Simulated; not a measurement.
# Br on Sc(0001): change of the work function, part 5 of 6

Aim: the work function of Sc(0001) at several coverages of Br (hcp site), and the dipole that each adsorbate carries.

Plane-wave DFT, PBEsol, built-in PAW (the session's first sound run).

So far, work function, upper face (eV): step 2 (the clean slab) 3.62; step 5 (adsorbate added, k-mesh 5×5×1, coverage 0.5 ML) 3.68; step 6 (the covered slab, k-mesh 10×10×1, coverage 1 ML) 4.39; step 8 (the slab at 0.25 ML, atoms frozen) 3.53; step 9 (the substrate of the 0.25 ML cell alone) 3.62.

## 10. The adsorbate layer of the 0.25 ML cell alone

System of this step: Br/Sc(0001), adsorbate layer alone, atoms held. The cell holds 1 atom: 1 Br. Its edges and angles: a = 6.620 Å, b = 6.620 Å, c = 27.994 Å, α = 90.0°, β = 90.0°, γ = 60.0°. Vacuum lies along c.

The third part; a free layer of atoms may carry a moment, so spin is on.

Contents of input.yaml:

```yaml
crystal:
  lattice:
    - [6.62, 0.0, 0.0]
    - [3.31, 5.733088173, 0.0]
    - [0.0, 0.0, 27.9939766283]
  atoms:
    - { symbol: Br, position: [0.3333333333, 0.3333333333, 0.667421643], spin: 1.0 }
magnetization:
  spin_polarized: true
kpoints:
  mp_grid: { grid: [5, 5, 1] }
hamiltonian:
  xc: pbesol
scf:
  occupations: { method: fermi_dirac, width: 0.1 }
  convergence: { dr2_threshold: 1.0e-08 }
efield:
  axis: 3
  dipole_correction: true
  ramp_position: 0.97
  ramp_width: 0.06
output:
  write_potential: true
  write_density: true
  volumetric_format: npy
```

Run with:

```sh
$ dft run input.yaml --threads 8 --pin off --max-ram 12288MiB --backend cpu --events-out ev --progress --plain --runs-dir out
```

Numbers of over 12 decimals in the logs are rounded to 6 here.

The log of the run:

```text
[...]
Crystal: 1 atoms, lattice volume = 1062.457 Å³
Basis set: ecut = 420 eV, 20733 PW (Γ)
Bands: 8, of which v1, the nominal top of the filled ones, is band 4 counted from 1 (3 counted from 0)
Symmetry: 12 space group operations
k-points: 5 of 25
[...]
Starting moments: Σ|m| = 1 μB on 1 of 1 site
[...]
SCF iter   1: F=—  HF=-2735.012654 eV  |F-HF|=—  |Δ(HF+E_count)|=         —  Δρ=5.10e-4 (↑3.64e-4 ↓5.10e-4)  dr2=8.93e-4  dr2_m=1.77e-3  M=0.998 μB ∫|m|=1.001 μB  β_m=0.30  ethr=9.15e-6  p=-0.000 e·Å  D=-3.73e-10 V/Å  ΔV_dip=0.00 eV  dr2_dipole=1.21e-11  V_vac-E_F(+/−)=7.45/7.45 eV  ⟨swp⟩=3.0  Hψ=897  notcnv=0
[...]
spin=Collinear: Resta preconditioning applied to the charge; magnetization (m = ρ↑ − ρ↓) channel mixes plain (no charge-response kernel on spin).
SCF iter   2: F=—  HF=-2735.013410 eV  |F-HF|=—  |Δ(HF+E_count)|=   7.56e-4  Δρ=3.53e-4 (↑2.83e-4 ↓3.53e-4)  dr2=2.02e-4  dr2_m=9.63e-4  M=0.998 μB ∫|m|=1.001 μB  β_m=0.30  ethr=9.15e-6  p=-0.000 e·Å  D=-5.91e-7 V/Å  ΔV_dip=0.00 eV  dr2_dipole=3.29e-12  V_vac-E_F(+/−)=7.42/7.42 eV  ⟨swp⟩=1.5  Hψ=100  notcnv=0  κ⁻¹=1.0e0(r=1)
[...]
SCF iter  28: F=—  HF=-2735.068190 eV  |F-HF|=—  |Δ(HF+E_count)|=   4.10e-3  Δρ=3.38e-3 (↑3.16e-3 ↓3.38e-3)  dr2=3.76e-1  dr2_m=1.53e-4  M=0.997 μB ∫|m|=1.011 μB  β_m=1.20  ethr=1.07e-9  p=-0.000 e·Å  D=-8.92e-7 V/Å  ΔV_dip=0.00 eV  dr2_dipole=7.27e-12  V_vac-E_F(+/−)=7.32/7.32 eV  ⟨swp⟩=4.0  Hψ=200  notcnv=0
[...]
spin-set hold released at iteration 28 (site moments' squared step at or under half its running peak, from the soft ceiling on): the magnetisation degrees of freedom join the quasi-Newton model from the next iteration; the mixer history was flushed
SCF iter  29: F=—  HF=-2734.978933 eV  |F-HF|=—  |Δ(HF+E_count)|=   8.93e-2  Δρ=2.02e-3 (↑2.02e-3 ↓1.02e-3)  dr2=8.25e-2  dr2_m=2.46e-3  M=0.993 μB ∫|m|=1.000 μB  β_m=1.20  ethr=1.07e-9  p=-0.000 e·Å  D=-1.36e-6 V/Å  ΔV_dip=0.00 eV  dr2_dipole=2.30e-11  V_vac-E_F(+/−)=7.28/7.28 eV  ⟨swp⟩=5.8  Hψ=263  notcnv=0  κ⁻¹=1.0e0(r=1)
density mixer auto → broyden: gapped, with many states about μ (density of states about μ 1.74 of a free-electron gas's, 28 screened modes)
SCF iter  30: F=—  HF=-2735.005672 eV  |F-HF|=—  |Δ(HF+E_count)|=   2.67e-2  Δρ=3.75e-3 (↑4.14e-5 ↓3.75e-3)  dr2=1.22e-1  dr2_m=3.41e-2  M=0.988 μB ∫|m|=0.991 μB  β_m=1.20  ethr=1.07e-9  p=0.000 e·Å  D=1.20e-7 V/Å  ΔV_dip=-0.00 eV  dr2_dipole=2.14e-11  V_vac-E_F(+/−)=7.28/7.28 eV  ⟨swp⟩=6.2  Hψ=297  notcnv=0  κ⁻¹=4.1e-4(r=2)
[...]
SCF iter  41: F=-2735.014611 eV  HF=-2735.014611 eV  |F-HF|=2.00e-11  |Δ(HF+E_count)|=   1.25e-9  Δρ=8.02e-9 (↑8.02e-9 ↓7.33e-9)  dr2=5.89e-13  dr2_m=4.22e-13  M=0.998 μB ∫|m|=1.001 μB  ethr=9.16e-11  p=-0.000 e·Å  D=-1.13e-6 V/Å  ΔV_dip=0.00 eV  dr2_dipole=3.19e-19  V_vac-E_F(+/−)=7.39/7.39 eV  ⟨swp⟩=1.0  Hψ=235  notcnv=0
SCF 1 converged in 41 iterations: F = -2735.014611 eV  dr2 = 5.89e-13
[...]
this state was not tested for a lower state beside it, because the mixer in use, unlike msr1, does not test its closes by its own steps (another_mixer; see scf.mixing.algorithm and scf.lower_state_search)
SCF converged after 41 iterations
Magnetization: 0.9980 μB (3.9990 up, 3.0010 down)
Absolute magnetization: 0.9982 μB (∫|ρ↑−ρ↓|, with the PAW one-centre terms)
[...]
Per-site moments (μB) at R_I (Å): [(0.996490, 2.730750)]
Free energy (F): -2735.014611 eV
[...]
Internal energy: -2734.823048 eV  (E = F + TS)
E sigma→0 (E₀):  -2734.918829 eV
Entropy (-TS):   -0.191563 eV (-191.563 meV/atom)
Fermi energy:    -7.132883 eV
Dipole field:    D = -0.000001 V/Å  (p = -0.000007 e·Å, saw-weighted, corrected)
Work function:   Φ+ = 7.3914 eV   Φ− = 7.3914 eV
[...]
--- Band table (eV; the first three rows and the last of 10) ---
[...]
```

Wall time 5.2 s (8 threads of Arm Neoverse V2, shared host); peak memory 1.4 GiB.

This step gave:

- energy at zero smearing: -2734.9188 eV
- total moment: 0.9980 μB
- site moments: 0.9965 μB
- work function, upper face: 7.391 eV
- dipole along the normal: -6.63e-6 e·Å

Site moment by atom:

```csv
atom,site moment (μB)
Br1,0.996
```

The free layer carries a moment of 1.0 μB a cell.

## 11. Where the charge went at 0.25 ML

This step: plane-wave DFT, PBEsol, built-in PAW; density difference on adsorption.

The densities of the parts are taken from that of the whole and averaged over planes; the first moment of what is left gives the step in the potential.

This step gave:

```yaml
largest_charge_moved: 9.91e-4 e/Å²
potential_step_from_the_moved_charge: -0.09478 eV
```

The electron density difference oscillates, so the rows of the table below give means over windows of 1 Å about each position, cut where the curve ends. Its maxima inside the range that stand out by 2 % of the span (Å: e/Å³): 11.7: 8.0e-5, 14.1: 2.1e-4, 16.6: 0.00373, 17.9: 0.00255. Its minima: 12.4: -1.7e-4, 15.6: -7.1e-4, 17.2: -0.00401, 19.8: -6.1e-4.

Planar mean, whole system less its parts. Table of electron density difference by z; means over each step:

z (Å), electron density difference (e/Å³) and a bar from the least value:
```
        5    0.00000 ###########
        6    0.00000 ###########
        7    0.00000 ###########
        8    0.00000 ###########
        9   -0.00003 ###########
       10    0.00003 ############
       11    0.00002 ############
       12   -0.00003 ###########
       13    0.00000 ###########
       14    0.00012 #############
       15   -0.00052 #####
       16    0.00043 #################
       17   -0.00089 
       18    0.00147 ##############################
       19   -0.00002 ###########
       20   -0.00047 #####
       21   -0.00011 ##########
       22   -0.00001 ###########
       23    0.00000 ###########
       24    0.00000 ###########
```

The electrons moved below z oscillates, so the rows of the table below give means over windows of 1 Å about each position, cut where the curve ends. Its maxima inside the range that stand out by 2 % of the span (Å: e/Å²): 12.0: 5.9e-5, 14.3: 1.5e-4, 16.8: 9.9e-4, 18.7: 6.8e-4. Its minima: 13.0: -5.2e-5, 16.0: -7.1e-4, 17.5: -9.4e-4.

Planar mean, whole system less its parts. Electrons moved below z against z; means over each step:

| z (Å) | electrons moved below z (e/Å²) |
| --- | --- |
| 4 | 1.9e-8 |
| 5 | 1.2e-7 |
| 6 | 7.3e-7 |
| 7 | 2.5e-6 |
| 8 | 1.8e-6 |
| 9 | -8.5e-6 |
| 10 | -1.8e-6 |
| 11 | 2.5e-5 |
| 12 | 3.8e-5 |
| 13 | -3.1e-5 |
| 14 | 9.2e-5 |
| 15 | -1.5e-4 |
| 16 | -4.9e-4 |
| 17 | 1.6e-4 |
| 18 | -1.0e-4 |
| 19 | 6.5e-4 |
| 20 | 3.0e-4 |
| 21 | 4.1e-5 |
| 22 | 4.4e-6 |
| 23 | 5.4e-7 |
| 24 | 1.0e-7 |
| 25 | 4.9e-8 |

## 12. Varying the input: hamiltonian.xc = "rpbe"

This step: plane-wave DFT, PBEsol, built-in PAW, but for the change named below.

System of this step: Br/Sc(0001). The cell holds 5 atoms: 4 Sc and 1 Br. Cell: a = 3.310 Å, b = 3.310 Å, c = 27.994 Å, α = 90.0°, β = 90.0°, γ = 60.0°. Vacuum lies along c.

A run with a changed input: it repeats the earlier run at 1 ML with hamiltonian.xc from pbesol to rpbe.

input.yaml, the sections that differ from step 10:

```yaml
crystal:
  lattice:
    - [3.31, 0.0, 0.0]
    - [1.655, 2.8665440865, 0.0]
    - [0.0, 0.0, 27.9939766283]
  atoms:
    - { symbol: Sc, position: [0.6666666667, 0.6666666667, 0.3214977322] }
    - { symbol: Sc, position: [0.0, 0.0, 0.4157347902] }
    - { symbol: Sc, position: [0.6666666667, 0.6666666667, 0.5065873967] }
    - { symbol: Sc, position: [0.0, 0.0, 0.5938179019] }
    - { symbol: Br, position: [0.6666666667, 0.6666666667, 0.6785022678] }
kpoints:
  mp_grid: { grid: [10, 10, 1] }
hamiltonian:
  xc: rpbe
relax:
  f_tol: 0.02
  max_steps: 60
  constraints: [{ sites: [0, 1] }]
output:
  bader: true
  write_potential: true
  write_density: true
  volumetric_format: npy
# scf, efield: as in step 10
# magnetization: removed
```

The log of the run:

```text
[...]
Crystal: 5 atoms, lattice volume = 265.614 Å³
Basis set: ecut = 420 eV, 5253 PW (Γ), exchange–correlation on 48×48×384 points (8 copies of the dense FFT grid, shifted against one another)
Bands: 31, of which v1, the nominal top of the filled ones, is band 26 counted from 1 (25 counted from 0)
Symmetry: 6 space group operations
[...]
k-points: 14 of 100 (time reversal used)
[...]
SCF iter   1: F=—  HF=-11350.831756 eV  |F-HF|=—  |Δ(HF+E_count)|=         —  Δρ=7.06e-3  dr2=3.73e0  ethr=1.77e-3  p=-0.124 e·Å  D=-8.45e-2 V/Å  ΔV_dip=2.36 eV  dr2_dipole=1.57e0  V_vac-E_F(+/−)=5.73/3.37 eV  ⟨swp⟩=8.0  Hψ=2101  notcnv=0
[...]
SCF iter  10: F=-11350.775764 eV  HF=-11350.775764 eV  |F-HF|=4.77e-9  |Δ(HF+E_count)|=   9.77e-8  Δρ=7.07e-7  dr2=3.17e-9  ethr=1.96e-11  p=-0.103 e·Å  D=-7.05e-2 V/Å  ΔV_dip=1.97 eV  dr2_dipole=7.30e-10  V_vac-E_F(+/−)=5.54/3.57 eV  ⟨swp⟩=9.9  Hψ=3102  notcnv=0
SCF 1 converged in 10 iterations: F = -11350.775764 eV  dr2 = 3.17e-9
[...]
relax step   1: F+E_penalty+E_count = -11350.77576441 eV  Δ(F+E_penalty+E_count) = +0.000e0 eV  max|allowed force component| = 2.362e0 eV/Å  Δτ_max = 0.0000 Å  (10 SCF iters, accepted)
[...]
SCF iter   1: F=—  HF=-11351.495980 eV  |F-HF|=—  |Δ(HF+E_count)|=         —  Δρ=9.80e-3  dr2=4.79e0  ethr=3.10e-3  p=-0.103 e·Å  D=-7.05e-2 V/Å  ΔV_dip=1.97 eV  dr2_dipole=2.22e0  V_vac-E_F(+/−)=5.45/3.48 eV  ⟨swp⟩=5.4  Hψ=1285  notcnv=0
[...]
SCF iter  10: F=-11351.346018 eV  HF=-11351.346018 eV  |F-HF|=8.44e-9  |Δ(HF+E_count)|=   4.45e-8  Δρ=1.14e-6  dr2=6.36e-9  ethr=1.96e-11  p=-0.053 e·Å  D=-3.63e-2 V/Å  ΔV_dip=1.02 eV  dr2_dipole=3.89e-10  V_vac-E_F(+/−)=4.58/3.57 eV  ⟨swp⟩=9.5  Hψ=3066  notcnv=0
SCF 2 converged in 10 iterations: F = -11351.346018 eV  dr2 = 6.36e-9
relax step   2: F+E_penalty+E_count = -11351.34601789 eV  Δ(F+E_penalty+E_count) = -5.703e-1 eV  max|allowed force component| = 6.380e-1 eV/Å  Δτ_max = 0.1986 Å  (10 SCF iters, accepted)
[...]
SCF iter  11: F=-11351.365957 eV  HF=-11351.365957 eV  |F-HF|=2.56e-10  |Δ(HF+E_count)|=   6.33e-9  Δρ=4.10e-7  dr2=1.79e-9  ethr=1.96e-11  p=-0.030 e·Å  D=-2.07e-2 V/Å  ΔV_dip=0.58 eV  dr2_dipole=4.12e-11  V_vac-E_F(+/−)=4.14/3.56 eV  ⟨swp⟩=8.5  Hψ=2647  notcnv=0
SCF 3 converged in 11 iterations: F = -11351.365957 eV  dr2 = 1.79e-9
relax step   3: F+E_penalty+E_count = -11351.36595747 eV  Δ(F+E_penalty+E_count) = -1.994e-2 eV  max|allowed force component| = 5.787e-1 eV/Å  Δτ_max = 0.0897 Å  (11 SCF iters, accepted)
[...]
SCF iter   9: F=-11351.386565 eV  HF=-11351.386565 eV  |F-HF|=2.41e-9  |Δ(HF+E_count)|=   9.67e-9  Δρ=4.36e-7  dr2=9.10e-10  ethr=1.96e-11  p=-0.040 e·Å  D=-2.71e-2 V/Å  ΔV_dip=0.76 eV  dr2_dipole=7.45e-12  V_vac-E_F(+/−)=4.32/3.56 eV  ⟨swp⟩=8.9  Hψ=2820  notcnv=0
SCF 4 converged in 9 iterations: F = -11351.386565 eV  dr2 = 9.10e-10
relax step   4: F+E_penalty+E_count = -11351.38656472 eV  Δ(F+E_penalty+E_count) = -2.061e-2 eV  max|allowed force component| = 1.186e-2 eV/Å  Δτ_max = 0.0912 Å  (9 SCF iters, accepted)
[...]
SCF converged after 9 iterations
Free energy (F): -11351.386565 eV
[...]
Internal energy: -11351.108183 eV  (E = F + TS)
E sigma→0 (E₀):  -11351.247374 eV
Entropy (-TS):   -0.278381 eV (-55.676 meV/atom)
Fermi energy:    2.071305 eV
Dipole field:    D = -0.027064 V/Å  (p = -0.039727 e·Å, saw-weighted, corrected)
Work function:   Φ+ = 4.3209 eV   Φ− = 3.5633 eV
[...]
--- Forces (eV/Å), atoms counted from 1 ---
  atom   1  Sc     0.00000000     0.00000000     0.11975373
  atom   2  Sc    -0.00000000    -0.00000000    -0.12943685
  atom   3  Sc     0.00000000     0.00000000     0.01127359
  atom   4  Sc    -0.00000000    -0.00000000    -0.01185584
  atom   5  Br    -0.00000000    -0.00000000     0.01026136
  max |Σ_I F_I| component: 4.01e-6 eV/Å
--- Band table (eV; the first three rows and the last of 14) ---
  k-point 0: bands = [... 22 lower, 0.3028, 0.8563, 2.1622, 2.5519, 3.0115, 3.4607, 3.4607, 3.5621, ... 1 higher]
  k-point 1: bands = [... 22 lower, 0.1899, 0.9789, 2.1688, 2.4926, 3.0031, 3.2476, 3.3709, 3.5128, ... 1 higher]
  k-point 2: bands = [... 22 lower, 0.2198, 1.2556, 2.0744, 2.3871, 2.7927, 2.8733, 3.0591, 3.2957, ... 1 higher]
  k-point 13: bands = [... 22 lower, 1.5378, 1.6465, 1.7511, 1.9907, 2.1766, 2.4418, 2.6462, 2.7404, ... 1 higher]
--- Relaxed structure (4 steps of the walk, 4 accepted, 0 SCFs on fresh bases) ---
  F+E_penalty+E_count = -11351.38656472 eV   max|allowed force component| = 1.186e-2 eV/Å
  atoms:
    - { symbol: Sc, position: [0.666667, 0.666667, 0.3214977322] }
[...]
- { symbol: Sc, position: [0.666667, 0.666667, 0.510143] }
[...]
- { symbol: Br, position: [0.666667, 0.666667, 0.673379] }
--- Bader charges: 5 sites ---
  site symbol  charge [e]  shift [e] shared [e]
     0     Sc     -0.0864     0.0000    -0.1586
     1     Sc      0.4422     0.0000     0.1888
     2     Sc      0.2497     0.0000     0.0108
     3     Sc      0.6978     0.0001     0.6562
     4     Br     -0.6971     0.0001    -0.6971
  maxima off the nuclei: 3, with 0.6063 electrons
[...]
charge, to which what the maxima have on the atom's side is counted
  estimated error of the sums over rays = 6.5e-4 e
```

Run time: 9 s. Hardware: 8 threads; peak memory 0.79 GiB.

Relaxation path:

| step | energy less that of the first step (eV) | largest force component (eV/Å) |
| --- | --- | --- |
| 1 | 0.0000 | 2.3624 |
| 2 | -0.5703 | 0.6380 |
| 3 | -0.5902 | 0.5787 |
| 4 | -0.6108 | 0.0119 |

The run keeps the 6 symmetry operations that it works with, so distortions that break them were not tested.

The atoms that moved most (Å):

| atom | dx | dy | dz | length |
| --- | --- | --- | --- | --- |
| Sc4 | 0.000 | 0.000 | 0.306 | 0.306 |
| Br5 | 0.000 | 0.000 | -0.143 | 0.143 |
| Sc3 | 0.000 | 0.000 | 0.100 | 0.100 |

The relaxed structure:

```xyz
5
Lattice="3.3100 0.0000 0.0000 1.6550 2.8665 0.0000 0.0000 0.0000 27.9940" Properties=species:S:1:pos:R:3
Sc    3.3100    1.9110    9.0000
Sc    0.0000    0.0000   11.6381
Sc    3.3100    1.9110   14.2809
Sc    0.0000    0.0000   16.9290
Br    3.3100    1.9110   18.8505
```

This step gave:

- energy at zero smearing: -11351.2474 eV
- work function, upper face: 4.321 eV
- work function, lower face: 3.563 eV
- dipole along the normal: -0.03973 e·Å
- step between the vacuum levels: 0.7576 eV

| quantity | this run | earlier run | difference |
| --- | --- | --- | --- |
| work function, upper face (eV) | 4.321 | 4.395 | -0.074 |
| work function, lower face (eV) | 3.563 | 3.703 | -0.14 |
| dipole along the normal (e·Å) | -0.03973 | -0.03628 | -0.0034 |

What moves beyond 0.01 in its unit (for the dipole 0.5 % and 5e-5 e·Å): dipole along the normal (-0.00345 e·Å), work function, lower face (-0.139 eV) and work function, upper face (-0.0737 eV).

(Part 5 of 6 ends here.)

[Logs are printed without paths, hosts, clocks, repeated set-up lines and the standing remarks that a program may print on its own settings, such as how far it seeks lower states.]

[Hosts, paths, dates, database ids (printed as entryN), source tags and the programs' standing remarks are cut or masked in the printed files.]

[Maps of the electrostatic potential energy from the program leave out the sawtooth potential of an applied field or a dipole correction, so their vacuum need not be flat; planar profiles and work functions include it.]
